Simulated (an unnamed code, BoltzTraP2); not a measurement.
# NaTlI2 (invented, CuAu-ordered zincblende type): band edges against volume, part 2 of 4

Aim: follow the gap, extrema and masses of NaTlI2 (invented, CuAu-ordered zincblende type) with volume. The cell was relaxed beforehand at this level; its volume lies 28.4 % over that of the starting entry.

unnamed code; DFT PBEsol, scalar-relativistic, plane waves, PAW.

So far, gap on the ground-state mesh (eV): step 2 (tighter thresholds) 2.62; step 3 (curvature at the band edges) 2.62.

## (4) Another volume, V/V0 1.06

The geometry is relaxed under the constraints or the target pressure that the input names.

The next volume of the series.

The cell differs from the one that the last finished run ended in (a 5.215 → 5.318 Å, b 5.215 → 5.318 Å, c 7.449 → 7.595 Å).

Input file input.yaml:

```yaml
crystal:
  lattice:
    - [5.3175082711, 0.0, 0.0]
    - [0.0, 5.3175082711, 0.0]
    - [0.0, 0.0, 7.5949049078]
  atoms:
    - { symbol: Na, position: [0.0, 0.0, 0.0] }
    - { symbol: Tl, position: [0.5, 0.5, 0.5] }
    - { symbol: I, position: [0.0, 0.5, 0.2192142035] }
    - { symbol: I, position: [0.5, 0.0, 0.7807857965] }
kpoints:
  mp_grid: { grid: [6, 6, 4] }
hamiltonian:
  xc: pbesol
scf:
  occupations: { method: gaussian, width: 0.02 }
output:
  forces: true
  stress: true
  eigenvalues: true
relax:
  adjacent_minimum: "off"
  f_tol: 0.001
  max_steps: 60
  cell: { stress_tol: 0.02, fix: [volume] }
```

Started as:

```
> dft run input.yaml --threads 4 --pin off --max-ram 8192MiB --backend cpu --events-out ev --progress --plain --runs-dir out
```

Numbers of over 12 decimals in the logs are rounded to 6 here.

Log:

```text
[...]
Crystal: 4 atoms, lattice volume = 214.753 Å³
Basis set: ecut = 420 eV, 4193 PW (Γ), exchange–correlation on 72×72×108 points (8 copies of the dense FFT grid, shifted against one another)
Bands: 34, of which v1, the nominal top of the filled ones, is band 28 counted from 1 (27 counted from 0)
Symmetry: 8 space group operations
[...]
k-points: 30 of 144 (time reversal used)
[...]
--- Relaxed structure (3 steps of the walk, 3 accepted, 1 SCFs on fresh bases) ---
[...]
cell:  # Å, volume = 214.7527 Å³
    - [5.319835, 0.0, 0]
    - [0.0, 5.319835, 0.0]
    - [0, 0.0, 7.588264]
  atoms:
    - { symbol: Na, position: [0, 0.0, 1.1420310701949924e-19] }
    - { symbol: Tl, position: [0.500000, 0.500000, 0.500000] }
    - { symbol: I, position: [0, 0.500000, 0.222108] }
    - { symbol: I, position: [0.500000, 0.0, 0.777892] }
[key lines of the parts left out:]
SCF converged after 7 iterations
Free energy (F): -27639.314831 eV
Fermi energy:    2.792565 eV
P = ⅓ Tr σ = -0.5480 GPa (-5.480 kbar)
```

The job ended after 19 s (4 threads of Arm Neoverse V1, shared host; peak memory 0.6 GiB).

Step by step:

```csv
step,energy less that of the first step (eV),largest force component (eV/Å),pressure (GPa),volume (Å³)
1,0.0000,0.0412,-0.57,214.75
2,-0.0007,0.0180,-0.56,214.75
3,-0.0009,0.0002,-0.55,214.75
4*,-0.0009,0.0002,-0.55,214.75
```

Relaxation steps marked * repeat the geometry before them on a plane-wave basis chosen anew for their cell, so energy and pressure can jump there.

The run keeps the 8 symmetry operations that it works with, so distortions that break them were not tested.

```
conventional cell, symmetrised  before  after  change
                         a (Å)   5.318  5.320  +0.0 %
                         b (Å)   5.318  5.320  +0.0 %
                         c (Å)   7.595  7.588  -0.1 %
              volume (Å³/atom)   53.69  53.69  -0.0 %
```

The atoms that moved most (Å, as changes of fractional coordinates times the final cell):

| atom | dx | dy | dz | length |
| --- | --- | --- | --- | --- |
| I4 | 0.000 | 0.000 | -0.022 | 0.022 |
| I3 | 0.000 | 0.000 | 0.022 | 0.022 |

The relaxation ends with a largest force component of 2.1e-4 eV/Å.

## (5) Band mesh and path, band mesh 8×8×6, V/V0 1.06

A mesh of 8×8×6 points at fixed density shows where the extrema lie and feeds the interpolation.

Input file input.yaml:

```yaml
crystal:
  lattice:
    - [5.3198345372, 0.0, 0.0]
    - [0.0, 5.3198345372, 0.0]
    - [0.0, 0.0, 7.5882641348]
  atoms:
    - { symbol: Na, position: [0.0, 0.0, 0.0] }
    - { symbol: Tl, position: [0.5, 0.5, 0.5] }
    - { symbol: I, position: [0.0, 0.5, 0.2221077285] }
    - { symbol: I, position: [0.5, 0.0, 0.7778922715] }
kpoints:
  mp_grid: { grid: [6, 6, 4] }
  band_path:
    path:
      - [[0.0, 0.0, 0.0], [0.0, 0.5, 0.0], [0.5, 0.5, 0.0], [0.0, 0.0, 0.0], [0.0, 0.0, 0.5], [0.0, 0.5, 0.5], [0.5, 0.5, 0.5], [0.0, 0.0, 0.5]]
      - [[0.0, 0.5, 0.0], [0.0, 0.5, 0.5]]
      - [[0.5, 0.5, 0.0], [0.5, 0.5, 0.5]]
    npoints: 8
hamiltonian:
  xc: pbesol
scf:
  occupations: { method: gaussian, width: 0.01 }
  n_extra_bands: 10
output:
  eigenvalues: true
  boltztrap: { nscf_kmesh: [8, 8, 6] }
checkpoint:
  read: start.run
  write: ck
  compress: false
  write_wavefunctions: false
  write_every: 100000
```

Log:

```text
[...]
Crystal: 4 atoms, lattice volume = 214.753 Å³
Basis set: ecut = 420 eV, 4193 PW (Γ)
Bands: 38, of which v1, the nominal top of the filled ones, is band 28 counted from 1 (27 counted from 0)
Symmetry: 8 space group operations
[...]
k-points: 30 of 144 (time reversal used)
[...]
SCF iter   3: F=-27639.314857 eV  HF=-27639.314857 eV  |F-HF|=1.35e-9  |Δ(HF+E_count)|=  5.38e-10  Δρ=3.71e-7  dr2=2.43e-10  ethr=1.04e-12  ⟨swp⟩=1.0  Hψ=3109  notcnv=0
SCF 1 converged in 3 iterations: F = -27639.314857 eV  dr2 = 2.43e-10
[...]
SCF converged after 3 iterations
Free energy (F): -27639.314857 eV
[...]
Internal energy: -27639.314857 eV  (E = F + TS)
E sigma→0 (E₀):  -27639.314857 eV
Fermi energy:    2.792603 eV
[...]
--- Band table (eV; the first three rows and the last of 30) ---
  k-point 0: bands = [... 24 lower, 0.3504, 0.4430, 0.4430, 0.4743, 4.5098, 5.1517, 5.5854, 5.5854, ... 6 higher]
  k-point 1: bands = [... 24 lower, 0.0465, 0.3692, 0.3692, 0.8690, 4.3073, 5.4854, 5.6441, 5.6441, ... 6 higher]
  k-point 2: bands = [... 24 lower, 0.1889, 0.2137, 0.2137, 1.0876, 4.1368, 5.7057, 5.7057, 6.1214, ... 6 higher]
  k-point 29: bands = [... 24 lower, -0.0886, -0.0886, -0.0108, 1.4484, 5.0725, 5.0725, 6.4389, 6.9566, ... 6 higher]
```

It took 20 s on 4 threads; peak memory 0.66 GiB.

This step gave:

| Property | Result |
| --- | --- |
| free energy | -27639.3149 eV |

The electronic bands at the labelled points (eV, zero at the Fermi level of the run; v1 is the highest filled band, c1 the lowest empty one):

| point | v4 | v3 | v2 | v1 | c1 | c2 | c3 | c4 |
| --- | --- | --- | --- | --- | --- | --- | --- | --- |
| Γ | -2.44 | -2.35 | -2.35 | -2.32 | 1.72 | 2.36 | 2.79 | 2.79 |
| halfway | -2.72 | -2.59 | -2.39 | -1.76 | 2.02 | 2.27 | 2.84 | 3.31 |
| X | -2.90 | -2.55 | -2.51 | -1.56 | 2.14 | 2.48 | 2.87 | 3.59 |
| halfway | -2.87 | -2.78 | -2.64 | -1.58 | 1.91 | 2.08 | 3.16 | 4.11 |
| M | -2.83 | -2.83 | -2.68 | -1.75 | 1.67 | 1.67 | 3.86 | 3.87 |
| halfway | -2.89 | -2.62 | -2.57 | -1.60 | 1.91 | 2.41 | 2.79 | 3.92 |
| Γ | -2.44 | -2.35 | -2.35 | -2.32 | 1.72 | 2.36 | 2.79 | 2.79 |
| halfway | -2.75 | -2.42 | -2.42 | -1.92 | 1.51 | 2.69 | 2.85 | 2.85 |
| Z | -2.60 | -2.58 | -2.58 | -1.71 | 1.34 | 2.91 | 2.91 | 3.33 |
| halfway | -2.61 | -2.57 | -2.55 | -1.80 | 1.88 | 2.44 | 2.80 | 3.63 |
| R | -2.54 | -2.52 | -2.51 | -2.08 | 1.92 | 2.69 | 2.80 | 3.74 |
| halfway | -2.78 | -2.68 | -2.59 | -1.58 | 2.16 | 2.37 | 3.31 | 3.91 |
| A | -2.88 | -2.88 | -2.80 | -1.34 | 2.28 | 2.28 | 3.65 | 4.16 |
| halfway | -2.87 | -2.60 | -2.49 | -1.62 | 2.21 | 2.50 | 2.64 | 4.03 |
| Z | -2.60 | -2.58 | -2.58 | -1.71 | 1.34 | 2.91 | 2.91 | 3.33 |
| jump to X | -2.90 | -2.55 | -2.51 | -1.56 | 2.14 | 2.48 | 2.87 | 3.59 |
| halfway | -2.67 | -2.54 | -2.51 | -1.78 | 2.03 | 2.64 | 2.77 | 3.64 |
| R | -2.54 | -2.52 | -2.51 | -2.08 | 1.92 | 2.69 | 2.80 | 3.74 |
| jump to M | -2.83 | -2.83 | -2.68 | -1.75 | 1.67 | 1.67 | 3.86 | 3.87 |
| halfway | -2.86 | -2.86 | -2.74 | -1.53 | 1.92 | 1.92 | 3.76 | 4.09 |
| A | -2.88 | -2.88 | -2.80 | -1.34 | 2.28 | 2.28 | 3.65 | 4.16 |

On this path the gap is indirect, 2.69 eV, with the valence top at A and the conduction bottom at Z. The least direct gap is 3.05 eV.

## (6) Effective masses, V/V0 1.06

input.yaml, the sections that differ from step 5:

```yaml
kpoints:
  mp_grid: { grid: [6, 6, 4] }
output:
  eigenvalues: true
  eigenstates:
    kpoints:
      - [0.0, 0.0, -0.5]
      - [0.006773424, 0.0, -0.5]
      - [0.0, 0.006773424, -0.5]
      - [0.0, 0.0, -0.490338322]
      - [0.004789534, 0.004789534, -0.5]
      - [0.004789534, -0.004789534, -0.5]
      - [0.004789534, 0.0, -0.493168162]
      - [0.004789534, 0.0, -0.506831838]
      [... 257 more points cut here ...]
# crystal, hamiltonian, scf, checkpoint: as in step 5
```

Log:

```text
[...]
Crystal: 4 atoms, lattice volume = 214.753 Å³
Basis set: ecut = 420 eV, 4193 PW (Γ)
Bands: 38, of which v1, the nominal top of the filled ones, is band 28 counted from 1 (27 counted from 0)
Symmetry: 8 space group operations
[...]
k-points: 30 of 144 (time reversal used)
[...]
--- Band table (eV; the first three rows and the last of 30) ---
  k-point 0: bands = [... 24 lower, 0.3504, 0.4430, 0.4430, 0.4743, 4.5098, 5.1517, 5.5854, 5.5854, ... 6 higher]
  k-point 1: bands = [... 24 lower, 0.0465, 0.3692, 0.3692, 0.8690, 4.3073, 5.4854, 5.6441, 5.6441, ... 6 higher]
  k-point 2: bands = [... 24 lower, 0.1889, 0.2137, 0.2137, 1.0876, 4.1368, 5.7057, 5.7057, 6.1214, ... 6 higher]
  k-point 29: bands = [... 24 lower, -0.0886, -0.0886, -0.0108, 1.4484, 5.0725, 5.0725, 6.4389, 6.9566, ... 6 higher]
[key lines of the parts left out:]
SCF converged after 3 iterations
Free energy (F): -27639.314857 eV
Fermi energy:    2.792603 eV
```

It took 50 s on 4 threads; peak memory 1.2 GiB.

Principal masses from central differences at 0.008 and 0.03 1/Å; none where several bands meet, where no mass tensor could be fitted or where the gap at the point is too small for a parabola. Band extrema:

```
      band          point      k1    k2    k3  valleys in the zone  degeneracy  E - E_VBM (eV)  direct gap there (eV)  m1 (m_e)  m2 (m_e)  m3 (m_e)  DOS mass of one valley (m_e)  conductivity mass (m_e)  non-parabolicity (1/eV)
conduction              Z       0     0  -0.5                    1           1           2.688                  3.049     0.465     0.465     0.797                         0.556                     0.54                        -
conduction              M    -0.5  -0.5     0                    1           2           3.011                  3.422         -         -         -                             -                        -                        -
conduction              R       0  -0.5  -0.5                    2           1           3.266                  4.003     0.893      1.21      1.55                          1.19                     1.16                        -
   valence              A    -0.5  -0.5  -0.5                    1           1               0                  3.624     0.734       1.5       1.5                          1.18                     1.11                        -
   valence  (0.14,-0.5,0)  0.1441  -0.5     0                    4           1         -0.2022                  3.602      1.08      1.99      2.93                          1.85                     1.69                        -
```

At V/V0 = 1.06 the gap is 2.69 eV, from A to Z, against 2.62 eV (A to Z) at 1.

## (7) Another volume, V/V0 1.03

The next volume of the series.

The cell differs from the one that the last finished run ended in (a 5.320 → 5.267 Å, b 5.320 → 5.267 Å, c 7.588 → 7.523 Å).

Input file input.yaml:

```yaml
crystal:
  lattice:
    - [5.2668622579, 0.0, 0.0]
    - [0.0, 5.2668622579, 0.0]
    - [0.0, 0.0, 7.5225680848]
  atoms:
    - { symbol: Na, position: [0.0, 0.0, 0.0] }
    - { symbol: Tl, position: [0.5, 0.5, 0.5] }
    - { symbol: I, position: [0.0, 0.5, 0.2192142035] }
    - { symbol: I, position: [0.5, 0.0, 0.7807857965] }
kpoints:
  mp_grid: { grid: [6, 6, 4] }
hamiltonian:
  xc: pbesol
scf:
  occupations: { method: gaussian, width: 0.02 }
output:
  forces: true
  stress: true
  eigenvalues: true
relax:
  adjacent_minimum: "off"
  f_tol: 0.001
  max_steps: 60
  cell: { stress_tol: 0.02, fix: [volume] }
```

Log:

```text
[...]
Crystal: 4 atoms, lattice volume = 208.675 Å³
Basis set: ecut = 420 eV, 4137 PW (Γ), exchange–correlation on 72×72×108 points (8 copies of the dense FFT grid, shifted against one another)
Bands: 34, of which v1, the nominal top of the filled ones, is band 28 counted from 1 (27 counted from 0)
Symmetry: 8 space group operations
[...]
k-points: 30 of 144 (time reversal used)
[...]
--- Relaxed structure (3 steps of the walk, 3 accepted, 1 SCFs on fresh bases) ---
[...]
cell:  # Å, volume = 208.6748 Å³
    - [5.268482, 0.0, 0]
    - [0.0, 5.268482, 0.0]
    - [0, 0.0, 7.517944]
  atoms:
    - { symbol: Na, position: [0, 0.0, 0] }
    - { symbol: Tl, position: [0.5, 0.5, 0.5] }
    - { symbol: I, position: [0, 0.5, 0.220662] }
    - { symbol: I, position: [0.5, 0.0, 0.779338] }
[key lines of the parts left out:]
SCF converged after 6 iterations
Free energy (F): -27639.330996 eV
Fermi energy:    3.015388 eV
P = ⅓ Tr σ = -0.2978 GPa (-2.978 kbar)
```

Wall time 19 s (4 threads); peak memory 0.6 GiB; 72 s of CPU time.

Relaxation path:

| step | energy less that of the first step (eV) | largest force component (eV/Å) | pressure (GPa) | volume (Å³) |
| --- | --- | --- | --- | --- |
| 1 | 0.0000 | 0.0222 | -0.31 | 208.67 |
| 2 | -0.0002 | 0.0087 | -0.30 | 208.67 |
| 3 | -0.0003 | 0.0002 | -0.30 | 208.67 |
| 4* | -0.0003 | 0.0002 | -0.30 | 208.67 |

Relaxation steps marked * repeat the geometry before them on a plane-wave basis chosen anew for their cell, so energy and pressure can jump there.

Forces are held to the 8 operations that the run works with; a distortion that breaks them can't arise in this run.

```csv
"conventional cell, symmetrised",before,after,change
a (Å),5.267,5.268,+0.0 %
b (Å),5.267,5.268,+0.0 %
c (Å),7.523,7.518,-0.1 %
volume (Å³/atom),52.17,52.17,-0.0 %
```

The atoms that moved most (Å, as changes of fractional coordinates times the final cell):

| atom | dx | dy | dz | length |
| --- | --- | --- | --- | --- |
| I4 | 0.000 | 0.000 | -0.011 | 0.011 |
| I3 | 0.000 | 0.000 | 0.011 | 0.011 |

Final coordinates:

```cif
data_structure
_symmetry_space_group_name_H-M 'P 1'
_symmetry_Int_Tables_number 1
_cell_length_a 5.2685
_cell_length_b 5.2685
_cell_length_c 7.5179
_cell_angle_alpha 90.000
_cell_angle_beta 90.000
_cell_angle_gamma 90.000
_cell_volume 208.67
loop_
_atom_site_label
_atom_site_type_symbol
_atom_site_fract_x
_atom_site_fract_y
_atom_site_fract_z
_atom_site_occupancy
Na1 Na 0.00000 0.00000 0.00000 1
Tl2 Tl 0.50000 0.50000 0.50000 1
I3 I 0.00000 0.50000 0.22066 1
I4 I 0.50000 0.00000 0.77934 1
```

## (8) Band mesh and path, band mesh 8×8×6, V/V0 1.03

Input file input.yaml:

```yaml
crystal:
  lattice:
    - [5.2684816553, 0.0, 0.0]
    - [0.0, 5.2684816553, 0.0]
    - [0.0, 0.0, 7.5179443029]
  atoms:
    - { symbol: Na, position: [0.0, 0.0, 0.0] }
    - { symbol: Tl, position: [0.5, 0.5, 0.5] }
    - { symbol: I, position: [0.0, 0.5, 0.2206622336] }
    - { symbol: I, position: [0.5, 0.0, 0.7793377664] }
kpoints:
  mp_grid: { grid: [6, 6, 4] }
  band_path:
    path:
      - [[0.0, 0.0, 0.0], [0.0, 0.5, 0.0], [0.5, 0.5, 0.0], [0.0, 0.0, 0.0], [0.0, 0.0, 0.5], [0.0, 0.5, 0.5], [0.5, 0.5, 0.5], [0.0, 0.0, 0.5]]
      - [[0.0, 0.5, 0.0], [0.0, 0.5, 0.5]]
      - [[0.5, 0.5, 0.0], [0.5, 0.5, 0.5]]
    npoints: 8
hamiltonian:
  xc: pbesol
scf:
  occupations: { method: gaussian, width: 0.01 }
  n_extra_bands: 10
output:
  eigenvalues: true
  boltztrap: { nscf_kmesh: [8, 8, 6] }
checkpoint:
  read: start.run
  write: ck
  compress: false
  write_wavefunctions: false
  write_every: 100000
```

Log:

```text
[...]
Crystal: 4 atoms, lattice volume = 208.675 Å³
Basis set: ecut = 420 eV, 4137 PW (Γ)
Bands: 38, of which v1, the nominal top of the filled ones, is band 28 counted from 1 (27 counted from 0)
Symmetry: 8 space group operations
[...]
k-points: 30 of 144 (time reversal used)
[...]
--- Band table (eV; the first three rows and the last of 30) ---
  k-point 0: bands = [... 24 lower, 0.5207, 0.6246, 0.6246, 0.6688, 4.7170, 5.3914, 5.8181, 5.8181, ... 6 higher]
  k-point 1: bands = [... 24 lower, 0.2046, 0.5460, 0.5460, 1.0826, 4.5190, 5.7182, 5.8826, 5.8826, ... 6 higher]
  k-point 2: bands = [... 24 lower, 0.3585, 0.3776, 0.3776, 1.3169, 4.3443, 5.9506, 5.9506, 6.3317, ... 6 higher]
  k-point 29: bands = [... 24 lower, 0.0610, 0.0610, 0.1458, 1.6866, 5.2946, 5.2946, 6.6836, 7.1702, ... 6 higher]
[key lines of the parts left out:]
SCF converged after 3 iterations
Free energy (F): -27639.331020 eV
Fermi energy:    3.015423 eV
```

It took 20 s on 4 threads; peak memory 0.65 GiB; 79 s of CPU time.

## (9) Curvature at the band edges, V/V0 1.03

input.yaml, the sections that differ from step 8:

```yaml
kpoints:
  mp_grid: { grid: [6, 6, 4] }
output:
  eigenvalues: true
  eigenstates:
    kpoints:
      - [0.0, 0.0, -0.5]
      - [0.006708039, 0.0, -0.5]
      - [0.0, 0.006708039, -0.5]
      - [0.0, 0.0, -0.490427856]
      - [0.0047433, 0.0047433, -0.5]
      - [0.0047433, -0.0047433, -0.5]
      - [0.0047433, 0.0, -0.493231472]
      - [0.0047433, 0.0, -0.506768528]
      [... 257 more points cut here ...]
# crystal, hamiltonian, scf, checkpoint: as in step 8
```

Log:

```text
[...]
Crystal: 4 atoms, lattice volume = 208.675 Å³
Basis set: ecut = 420 eV, 4137 PW (Γ)
Bands: 38, of which v1, the nominal top of the filled ones, is band 28 counted from 1 (27 counted from 0)
Symmetry: 8 space group operations
[...]
k-points: 30 of 144 (time reversal used)
[...]
--- Band table (eV; the first three rows and the last of 30) ---
  k-point 0: bands = [... 24 lower, 0.5207, 0.6246, 0.6246, 0.6688, 4.7170, 5.3914, 5.8181, 5.8181, ... 6 higher]
  k-point 1: bands = [... 24 lower, 0.2046, 0.5460, 0.5460, 1.0826, 4.5190, 5.7182, 5.8826, 5.8826, ... 6 higher]
  k-point 2: bands = [... 24 lower, 0.3585, 0.3776, 0.3776, 1.3169, 4.3443, 5.9506, 5.9506, 6.3317, ... 6 higher]
  k-point 29: bands = [... 24 lower, 0.0610, 0.0610, 0.1458, 1.6866, 5.2946, 5.2946, 6.6836, 7.1702, ... 6 higher]
[key lines of the parts left out:]
SCF converged after 3 iterations
Free energy (F): -27639.331020 eV
Fermi energy:    3.015423 eV
```

Run time: 49 s. Hardware: 4 threads; peak memory 1.2 GiB; 3.3 min of CPU time.

At V/V0 = 1.03 the gap is 2.66 eV, from A to Z, against 2.69 eV (A to Z) at 1.06.

(Part 2 of 4 ends here.)

[Launcher and loader lines and one remark on files are left out of these logs.]

[Logs are printed without paths, hosts, clocks, repeated set-up lines and the standing remarks that a program may print on its own settings, such as how far it seeks lower states.]

[Hosts, paths, dates, database ids (printed as entryN), source tags and the programs' standing remarks are cut or masked in the printed files.]
